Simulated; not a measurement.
# Simulated STM of Pt(110)-(1x2)-Cu surface alloy

Aim: Tersoff-Hamann images and vacuum spectra of Pt(110)-(1x2)-Cu surface alloy.

Program: an electronic-structure code. Level of theory: plane-wave DFT, PBE, built-in PAW, in the first sound run; inputs show where later runs differ. Results are calculated unless marked as measured.

## 1. Set-up

The cell holds 10 atoms: 9 Pt and 1 Cu. Its edges and angles: a = 7.840 Å, b = 2.772 Å, c = 22.844 Å, α = 90.0°, β = 90.0°, γ = 90.0°. Vacuum lies along c.

## 2. Relaxing the slab

The structure is relaxed first, because levels and dipoles at a surface follow the positions of the outer atoms.

Contents of input.yaml:

```yaml
crystal:
  lattice:
    - [7.84, 0.0, 0.0]
    - [0.0, 2.7718585823, 0.0]
    - [0.0, 0.0, 22.8437171645]
  atoms:
    - { symbol: Pt, position: [0.0, 0.0, 0.3720935581] }
    - { symbol: Pt, position: [0.5, 0.0, 0.3720935581] }
    - { symbol: Pt, position: [0.25, 0.5, 0.4327636006] }
    - { symbol: Pt, position: [0.75, 0.5, 0.4327636006] }
    - { symbol: Pt, position: [0.0, 0.0, 0.4934336431] }
    - { symbol: Pt, position: [0.5, 0.0, 0.4934336431] }
    - { symbol: Pt, position: [0.25, 0.5, 0.5541036856] }
    - { symbol: Pt, position: [0.75, 0.5, 0.5541036856] }
    - { symbol: Pt, position: [0.0, 0.0, 0.6147737281] }
    - { symbol: Cu, position: [0.5, 0.0, 0.6279064419] }
kpoints:
  mp_grid: { grid: [4, 10, 1] }
hamiltonian:
  xc: pbe
scf:
  occupations: { method: fermi_dirac, width: 0.1 }
  convergence: { dr2_threshold: 1.0e-08 }
efield:
  axis: 3
  dipole_correction: true
  ramp_position: 0.97
  ramp_width: 0.06
relax:
  f_tol: 0.015
  max_steps: 90
  constraints: [{ sites: [0, 1, 2, 3] }]
output:
  write_potential: true
  write_density: true
  volumetric_format: npy
```

On the command line:

```bash
> dft run input.yaml --threads 4 --pin off --max-ram 6144MiB --backend cpu --events-out ev --progress --plain --runs-dir out
```

Numbers of over 12 decimals in the logs are rounded to 6 here.

Log:

```text
Engine: dft, x86_64-unknown-linux-gnu
Pseudopotentials: kind: paw
Pseudopotential: Pt, paw, valence charge 18, recommended cutoff 420 eV (normal), Pt.paw
Pseudopotential: Cu, paw, valence charge 19, recommended cutoff 420 eV (normal), Cu.paw
Functional definition: PBE
  parameter kappa = 0.804
  parameter beta = 0.066725
  exchange = pbe_x(kappa = kappa, mu = beta*pi^2/3)
  correlation = pbe_c(beta = beta)
Crystal: 10 atoms, lattice volume = 496.425 Å³
Basis set: ecut = 420 eV, 9739 PW (Γ), exchange–correlation on 108×40×320 points (8 copies of the dense FFT grid, shifted against one another)
Bands: 109, of which v1, the nominal top of the filled ones, is band 91 counted from 1 (90 counted from 0)
Symmetry: 4 space group operations
Space group: Pmm2 (ITA 25), of the structure as read, at distance tolerance 7.9e-5 Å
k-points: 18 of 40
Non-local potential: Pt, projectors of the file, l = 0: 3, l = 1: 2, l = 2: 2, l = 3: 1
Non-local potential: Cu, projectors of the file, l = 0: 3, l = 1: 2, l = 2: 3, l = 3: 1
PAW form: soft (Blöchl's): semilocal exchange-correlation on the pseudo side does not see the compensation charge
PAW one-centre angular grid: Pt, 590 points (default); XC on 64 Gauss nodes
PAW one-centre angular grid: Cu, 590 points (default); XC on 64 Gauss nodes
Initial density: superposition of atomic densities (neutral atoms: chi_scale 0, normalization atom), corrected by the library's trained network
Initial wavefunctions: pseudopotential atomic-orbital guess
Functional: x = pbe(κ = 0.804, μ = 0.219515), c = pbe(β = 0.066725)
SCF iter   1: F=—  HF=-119327.284628 eV  |F-HF|=—  |Δ(HF+E_count)|=         —  Δρ=7.75e-3  dr2=1.69e0  ethr=1.77e-3  p=0.058 e·Å  D=2.11e-2 V/Å  ΔV_dip=-0.48 eV  dr2_dipole=1.02e-1  V_vac-E_F(+/−)=4.54/5.02 eV  ⟨swp⟩=7.6  Hψ=8178  notcnv=0  defer=63
efield: sawtooth ramp at fractional position 0.9700 (set: `efield.ramp_position`, or a place that a band, a saddle search or an elastic batch's reference lends), width 0.0600; the density the first Hamiltonian is built on has a dipole p = 0.058 e·Å; the dipole correction subtracts the counter field D = 2.11e-2 V/Å, which shifts the + side's vacuum level by -0.48 eV against the − side's; the planar-averaged density in the ramp window peaks in size at 5.5e-6 e/Å³
preconditioner: auto → LDOS  [metal: Δε(μ)=0.007 eV  Ē_g=6.717 eV  σ=0.100 eV  W_gap=0.02  n_scr=78 (ndim 8)  ℏωp=16.7 eV  f_vac=0.621  D(μ)=16.21/eV (n_scr^D=108)  β→1.0]
SCF iter   2: F=—  HF=-119327.232472 eV  |F-HF|=—  |Δ(HF+E_count)|=   5.22e-2  Δρ=4.85e-3  dr2=1.48e-1  ethr=9.32e-4  p=0.065 e·Å  D=2.37e-2 V/Å  ΔV_dip=-0.54 eV  dr2_dipole=2.76e-3  V_vac-E_F(+/−)=4.81/5.35 eV  ⟨swp⟩=2.4  Hψ=2440  notcnv=0  defer=106
SCF iter   3: F=—  HF=-119327.222859 eV  |F-HF|=—  |Δ(HF+E_count)|=   9.61e-3  Δρ=2.44e-3  dr2=9.19e-2  ethr=8.16e-5  p=0.066 e·Å  D=2.39e-2 V/Å  ΔV_dip=-0.55 eV  dr2_dipole=7.12e-4  V_vac-E_F(+/−)=4.75/5.29 eV  ⟨swp⟩=2.0  Hψ=2978  notcnv=0  defer=106
SCF iter   4: F=—  HF=-119327.216721 eV  |F-HF|=—  |Δ(HF+E_count)|=   6.14e-3  Δρ=1.62e-3  dr2=1.48e-2  ethr=5.07e-5  p=0.065 e·Å  D=2.37e-2 V/Å  ΔV_dip=-0.54 eV  dr2_dipole=7.07e-6  V_vac-E_F(+/−)=4.81/5.35 eV  ⟨swp⟩=2.0  Hψ=2717  notcnv=0  defer=106
SCF iter   5: F=—  HF=-119327.215411 eV  |F-HF|=—  |Δ(HF+E_count)|=   1.31e-3  Δρ=8.90e-4  dr2=5.89e-3  ethr=8.20e-6  p=0.067 e·Å  D=2.44e-2 V/Å  ΔV_dip=-0.56 eV  dr2_dipole=2.48e-5  V_vac-E_F(+/−)=4.81/5.36 eV  ⟨swp⟩=2.2  Hψ=3264  notcnv=0  defer=106
SCF iter   6: F=—  HF=-119327.215136 eV  |F-HF|=—  |Δ(HF+E_count)|=   2.75e-4  Δρ=3.23e-4  dr2=1.42e-3  ethr=3.26e-6  p=0.067 e·Å  D=2.44e-2 V/Å  ΔV_dip=-0.56 eV  dr2_dipole=1.11e-5  V_vac-E_F(+/−)=4.81/5.37 eV  ⟨swp⟩=2.0  Hψ=2308  notcnv=0  defer=106
SCF iter   7: F=—  HF=-119327.215071 eV  |F-HF|=—  |Δ(HF+E_count)|=   6.43e-5  Δρ=1.52e-4  dr2=1.69e-4  ethr=7.82e-7  p=0.067 e·Å  D=2.45e-2 V/Å  ΔV_dip=-0.56 eV  dr2_dipole=5.50e-9  V_vac-E_F(+/−)=4.81/5.37 eV  ⟨swp⟩=1.9  Hψ=2335  notcnv=0  defer=106
SCF iter   8: F=—  HF=-119327.215094 eV  |F-HF|=—  |Δ(HF+E_count)|=   2.23e-5  Δρ=5.59e-5  dr2=3.65e-5  ethr=9.34e-8  p=0.067 e·Å  D=2.45e-2 V/Å  ΔV_dip=-0.56 eV  dr2_dipole=2.29e-7  V_vac-E_F(+/−)=4.81/5.37 eV  ⟨swp⟩=2.0  Hψ=2722  notcnv=0  defer=106
SCF iter   9: F=—  HF=-119327.215118 eV  |F-HF|=—  |Δ(HF+E_count)|=   2.40e-5  Δρ=2.33e-5  dr2=6.29e-6  ethr=2.01e-8  p=0.067 e·Å  D=2.45e-2 V/Å  ΔV_dip=-0.56 eV  dr2_dipole=4.74e-9  V_vac-E_F(+/−)=4.81/5.37 eV  ⟨swp⟩=2.0  Hψ=2262  notcnv=0  defer=106
SCF iter  10: F=—  HF=-119327.215135 eV  |F-HF|=—  |Δ(HF+E_count)|=   1.74e-5  Δρ=1.28e-5  dr2=1.34e-6  ethr=3.48e-9  p=0.067 e·Å  D=2.45e-2 V/Å  ΔV_dip=-0.56 eV  dr2_dipole=2.67e-9  V_vac-E_F(+/−)=4.81/5.37 eV  ⟨swp⟩=1.9  Hψ=2302  notcnv=0  defer=105
SCF iter  11: F=—  HF=-119327.215136 eV  |F-HF|=—  |Δ(HF+E_count)|=   1.03e-6  Δρ=3.91e-6  dr2=1.53e-7  ethr=7.38e-10  p=0.067 e·Å  D=2.45e-2 V/Å  ΔV_dip=-0.56 eV  dr2_dipole=1.30e-8  V_vac-E_F(+/−)=4.81/5.37 eV  ⟨swp⟩=2.0  Hψ=2386  notcnv=0  defer=105
SCF iter  12: F=—  HF=-119327.215137 eV  |F-HF|=—  |Δ(HF+E_count)|=   6.38e-7  Δρ=1.53e-6  dr2=2.87e-8  ethr=8.45e-11  p=0.067 e·Å  D=2.45e-2 V/Å  ΔV_dip=-0.56 eV  dr2_dipole=3.99e-9  V_vac-E_F(+/−)=4.81/5.37 eV  ⟨swp⟩=2.1  Hψ=2678  notcnv=0  defer=105
SCF iter  13: F=-119327.215137 eV  HF=-119327.215137 eV  |F-HF|=2.63e-9  |Δ(HF+E_count)|=   8.21e-8  Δρ=1.39e-6  dr2=9.75e-9  ethr=5.52e-12  p=0.067 e·Å  D=2.44e-2 V/Å  ΔV_dip=-0.56 eV  dr2_dipole=2.55e-10  V_vac-E_F(+/−)=4.81/5.37 eV  ⟨swp⟩=9.5  Hψ=13172  notcnv=0
SCF 1 converged in 13 iterations: F = -119327.215137 eV  dr2 = 9.75e-9
  greatest PAW one-centre occupation: 1.000 electrons in one spin orbital (limit 2), on the Cu atom at site 9 (counted from 0), in its partial waves of l = 0
relax step   1: F+E_penalty+E_count = -119327.21513697 eV  Δ(F+E_penalty+E_count) = +0.000e0 eV  max|allowed force component| = 1.536e0 eV/Å  Δτ_max = 0.0000 Å  (13 SCF iters, accepted)
Initial density: handed on by an earlier stage of this run
Initial wavefunctions: those handed on with the density
iter 1 solved again at ethr=6.57e-4 eV; its pass at ethr=3.10e-3 eV (dr2=1.19e0 eV) is discarded
SCF iter   1: F=—  HF=-119328.017067 eV  |F-HF|=—  |Δ(HF+E_count)|=         —  Δρ=1.54e-2  dr2=1.19e0  ethr=6.57e-4  p=0.067 e·Å  D=2.45e-2 V/Å  ΔV_dip=-0.56 eV  dr2_dipole=1.47e-1  V_vac-E_F(+/−)=4.82/5.37 eV  ⟨swp⟩=1.2  Hψ=7587  notcnv=0  defer=92
[...]
SCF 3 converged in 13 iterations: F = -119328.012581 eV  dr2 = 5.37e-9
relax step   3: F+E_penalty+E_count = -119328.01258130 eV  Δ(F+E_penalty+E_count) = -8.732e-2 eV  max|allowed force component| = 3.802e-1 eV/Å  Δτ_max = 0.1971 Å  (13 SCF iters, accepted)
[...]
relax step   4: F+E_penalty+E_count = -119328.02033063 eV  Δ(F+E_penalty+E_count) = -7.749e-3 eV  max|allowed force component| = 2.186e-1 eV/Å  Δτ_max = 0.0819 Å  (12 SCF iters, accepted)
[...]
relax step   5: F+E_penalty+E_count = -119328.02700049 eV  Δ(F+E_penalty+E_count) = -6.670e-3 eV  max|allowed force component| = 2.532e-2 eV/Å  Δτ_max = 0.0367 Å  (11 SCF iters, accepted)
SCF iter   1: F=—  HF=-119328.027195 eV  |F-HF|=—  |Δ(HF+E_count)|=         —  Δρ=4.38e-4  dr2=1.34e-3  ethr=2.34e-6  p=0.042 e·Å  D=1.54e-2 V/Å  ΔV_dip=-0.35 eV  dr2_dipole=1.64e-4  V_vac-E_F(+/−)=4.96/5.31 eV  ⟨swp⟩=2.2  Hψ=3531  notcnv=0  defer=117
efield: sawtooth ramp at fractional position 0.9700 (set: `efield.ramp_position`, or a place that a band, a saddle search or an elastic batch's reference lends), width 0.0600; the density the first Hamiltonian is built on has a dipole p = 0.042 e·Å; the dipole correction subtracts the counter field D = 1.54e-2 V/Å, which shifts the + side's vacuum level by -0.35 eV against the − side's; the planar-averaged density in the ramp window peaks in size at 1.8e-6 e/Å³
preconditioner: auto → LDOS  [metal: Δε(μ)=0.007 eV  Ē_g=6.915 eV  σ=0.100 eV  W_gap=0.02  n_scr=78 (ndim 8)  ℏωp=16.7 eV  f_vac=0.628  D(μ)=16.62/eV (n_scr^D=108)  β→1.0]
SCF iter   2: F=—  HF=-119328.027116 eV  |F-HF|=—  |Δ(HF+E_count)|=   7.85e-5  Δρ=1.61e-4  dr2=2.80e-4  ethr=7.40e-7  p=0.042 e·Å  D=1.55e-2 V/Å  ΔV_dip=-0.35 eV  dr2_dipole=3.30e-5  V_vac-E_F(+/−)=4.96/5.31 eV  ⟨swp⟩=2.0  Hψ=3375  notcnv=0  defer=117
SCF iter   3: F=—  HF=-119328.027106 eV  |F-HF|=—  |Δ(HF+E_count)|=   1.04e-5  Δρ=1.42e-4  dr2=1.54e-4  ethr=1.55e-7  p=0.042 e·Å  D=1.52e-2 V/Å  ΔV_dip=-0.35 eV  dr2_dipole=2.79e-6  V_vac-E_F(+/−)=4.96/5.31 eV  ⟨swp⟩=2.0  Hψ=3008  notcnv=0  defer=117
SCF iter   4: F=—  HF=-119328.027087 eV  |F-HF|=—  |Δ(HF+E_count)|=   1.92e-5  Δρ=5.44e-5  dr2=1.44e-5  ethr=8.53e-8  p=0.042 e·Å  D=1.53e-2 V/Å  ΔV_dip=-0.35 eV  dr2_dipole=1.02e-7  V_vac-E_F(+/−)=4.96/5.31 eV  ⟨swp⟩=2.0  Hψ=2870  notcnv=0  defer=117
SCF iter   5: F=—  HF=-119328.027087 eV  |F-HF|=—  |Δ(HF+E_count)|=   7.12e-8  Δρ=2.16e-5  dr2=2.07e-6  ethr=7.94e-9  p=0.042 e·Å  D=1.53e-2 V/Å  ΔV_dip=-0.35 eV  dr2_dipole=5.94e-8  V_vac-E_F(+/−)=4.96/5.31 eV  ⟨swp⟩=3.0  Hψ=3567  notcnv=0  defer=117
SCF iter   6: F=—  HF=-119328.027088 eV  |F-HF|=—  |Δ(HF+E_count)|=   1.39e-6  Δρ=7.00e-6  dr2=3.91e-7  ethr=1.14e-9  p=0.042 e·Å  D=1.53e-2 V/Å  ΔV_dip=-0.35 eV  dr2_dipole=2.26e-8  V_vac-E_F(+/−)=4.96/5.31 eV  ⟨swp⟩=2.0  Hψ=2635  notcnv=0  defer=117
SCF iter   7: F=—  HF=-119328.027089 eV  |F-HF|=—  |Δ(HF+E_count)|=   6.10e-7  Δρ=3.46e-6  dr2=1.04e-7  ethr=2.16e-10  p=0.042 e·Å  D=1.53e-2 V/Å  ΔV_dip=-0.35 eV  dr2_dipole=2.68e-9  V_vac-E_F(+/−)=4.96/5.31 eV  ⟨swp⟩=1.7  Hψ=2267  notcnv=0  defer=117
SCF iter   8: F=—  HF=-119328.027089 eV  |F-HF|=—  |Δ(HF+E_count)|=   7.26e-8  Δρ=1.65e-6  dr2=1.70e-8  ethr=5.73e-11  p=0.042 e·Å  D=1.53e-2 V/Å  ΔV_dip=-0.35 eV  dr2_dipole=8.40e-11  V_vac-E_F(+/−)=4.96/5.31 eV  ⟨swp⟩=1.7  Hψ=2089  notcnv=0  defer=117
SCF iter   9: F=-119328.027089 eV  HF=-119328.027089 eV  |F-HF|=2.75e-8  |Δ(HF+E_count)|=   4.33e-8  Δρ=2.91e-7  dr2=9.35e-10  ethr=5.52e-12  p=0.042 e·Å  D=1.53e-2 V/Å  ΔV_dip=-0.35 eV  dr2_dipole=2.50e-11  V_vac-E_F(+/−)=4.96/5.31 eV  ⟨swp⟩=9.0  Hψ=12652  notcnv=0
SCF 6 converged in 9 iterations: F = -119328.027089 eV  dr2 = 9.35e-10
relax step   6: F+E_penalty+E_count = -119328.02708895 eV  Δ(F+E_penalty+E_count) = -8.846e-5 eV  max|allowed force component| = 2.795e-3 eV/Å  Δτ_max = 0.0073 Å  (9 SCF iters, accepted)
NSCF: frozen V_eff on 18 k-points
the band table was solved once a step of the walk had ended and its energy, with any forces and stress, was formed, with the checks that follow a solve (10643 applications of the Hamiltonian). They found nothing against the state; the energy, forces and stress were not computed again (output.eigenvalues in the input reference)
WARN: The output density's exchange-correlation potential varies sharply where the density is thin. Do not read a vacuum level from v_tot or v_xc, or from such a field of the output density. On a cell that repeats whose density bears no net charge and no dipole along the vacuum's axis use v_es (v_loc + v_h of the components); under efield.dipole_correction with no amplitude use v_es + v_field, which holds any externa [...]
SCF converged after 9 iterations
Free energy (F): -119328.027089 eV
Harris-Foulkes:  -119328.027089 eV  (|F-HF|=2.75e-8)
Internal energy: -119327.491388 eV  (E = F + TS)
E sigma→0 (E₀):  -119327.759238 eV
Entropy (-TS):   -0.535701 eV (-53.570 meV/atom)
Fermi energy:    3.125665 eV
Dipole field:    D = 0.015301 V/Å  (p = 0.041978 e·Å, saw-weighted, corrected)
Work function:   Φ+ = 4.9586 eV   Φ− = 5.3082 eV
Levels:          The Fermi level and band energies are counted from a zero that moves with the ramp; work functions are not
--- Per-component energies (eV) ---
  E_band       = -4958.202910
  E_kinetic    = 6026.380411
  E_local      = -269695.619012  (includes V_loc(G=0)·N_el)
  E_nonlocal   = 2198.418049
  E_hartree    = 131199.347478
  E_xc         = -2435.031658
  E_vxc        = -2826.302383  (∫ρ·V_xc dr)
  E_paw        = -86755.186583  (= ΣΔE_a)
  E_vpaw       = -3060.033989  (= ΣTr[D̂ρ^β])
  E_aug_tail   = 0.002052  (compensation charges beyond the density's cutoff)
  E_efield     = 0.000321  (sawtooth field / dipole correction)
  E_vefield    = 0.262202  (∫n·V_field dr)
  E_ewald      = 100134.197553
  E_smearing   = -0.535701  (= −TS)
  E_closure    = 0.000000  (closes the sum)
  Σ components = -119328.027089   (vs F -119328.027089, Δ=0.00e0)
--- Forces (eV/Å), atoms counted from 1 ---
  atom   1  Pt    -0.00000000    -0.00000000     0.72692902
  atom   2  Pt    -0.00000000     0.00000000     0.59022067
  atom   3  Pt     0.31610926    -0.00000000    -0.65796701
  atom   4  Pt    -0.31610926     0.00000000    -0.65796701
  atom   5  Pt    -0.00000000     0.00000000     0.00000472
  atom   6  Pt    -0.00000000     0.00000000     0.00099856
  atom   7  Pt    -0.00071468     0.00000000     0.00028468
  atom   8  Pt     0.00071468    -0.00000000     0.00028468
  atom   9  Pt     0.00000000    -0.00000000    -0.00279534
  atom  10  Cu    -0.00000000    -0.00000000     0.00000560
  max |Σ_I F_I| component: 1.42e-6 eV/Å
--- Band table (eV; the first three rows and the last of 18) ---
  k-point 0: bands = [... 87 lower, 2.7564, 2.7793, 2.7936, 3.0431, 3.0478, 3.1397, 3.1402, 3.1651, ... 14 higher]
  k-point 1: bands = [... 87 lower, 2.6285, 2.6377, 2.6970, 2.7605, 2.9283, 3.0792, 3.1597, 3.3286, ... 14 higher]
  k-point 2: bands = [... 87 lower, 2.4882, 2.5678, 2.7884, 2.9769, 3.0355, 3.2095, 3.4410, 3.5613, ... 14 higher]
  k-point 17: bands = [... 87 lower, 3.4319, 3.4544, 3.4624, 4.9433, 5.0895, 5.1156, 5.3269, 6.2775, ... 14 higher]
--- Relaxed structure (6 steps of the walk, 6 accepted, 0 SCFs on fresh bases) ---
  F+E_penalty+E_count = -119328.02708895 eV   max|allowed force component| = 2.795e-3 eV/Å
  atoms:
    - { symbol: Pt, position: [0.0, 0.0, 0.372094] }
    - { symbol: Pt, position: [0.5, 0.0, 0.372094] }
    - { symbol: Pt, position: [0.25, 0.500000, 0.432764] }
    - { symbol: Pt, position: [0.75, 0.500000, 0.432764] }
    - { symbol: Pt, position: [0, 0, 0.493765] }
    - { symbol: Pt, position: [0.5, 0, 0.496858] }
    - { symbol: Pt, position: [0.260679, 0.500000, 0.563797] }
    - { symbol: Pt, position: [0.739321, 0.500000, 0.563797] }
    - { symbol: Pt, position: [5.646073461705214e-19, 0, 0.611283] }
    - { symbol: Cu, position: [0.5, 0, 0.612939] }
```

Wall time 2 min (4 threads of AMD EPYC 7B13 (Zen 3), shared host); peak memory 1.7 GiB.

The steps of the relaxation:

| step | energy less that of the first step (eV) | largest force component (eV/Å) |
| --- | --- | --- |
| 1 | 0.0000 | 1.5364 |
| 2 | -0.7101 | 0.7700 |
| 3 | -0.7974 | 0.3802 |
| 4 | -0.8052 | 0.2186 |
| 5 | -0.8119 | 0.0253 |
| 6 | -0.8120 | 0.0028 |

The run keeps the 4 symmetry operations that it works with, so distortions that break them were not tested.

The atoms that moved most (Å):

| atom | dx | dy | dz | length |
| --- | --- | --- | --- | --- |
| Cu10 | 0.000 | 0.000 | -0.342 | 0.342 |
| Pt7 | 0.084 | 0.000 | 0.221 | 0.237 |
| Pt8 | -0.084 | 0.000 | 0.221 | 0.237 |
| Pt9 | 0.000 | 0.000 | -0.080 | 0.080 |
| Pt6 | 0.000 | 0.000 | 0.078 | 0.078 |
| Pt5 | 0.000 | 0.000 | 0.008 | 0.008 |

Numbers from this step:

```
energy at zero smearing        : -119327.7592 eV
work function, upper face      : 4.959 eV
work function, lower face      : 5.308 eV
dipole along the normal        : 0.04198 e·Å
step between the vacuum levels : -0.3495 eV
```

The relaxation took 6 steps and lowered the energy by 0.81 eV; the largest force on the free atoms ends at 0.0028 eV/Å.

The work function of the upper face is 4.96 eV.

(Continued in part 2 of 3.)

[Logs are printed without paths, hosts, clocks, repeated set-up lines and the standing remarks that a program may print on its own settings, such as how far it seeks lower states.]

[Hosts, paths, dates, database ids (printed as entryN), source tags and the programs' standing remarks are cut or masked in the printed files.]
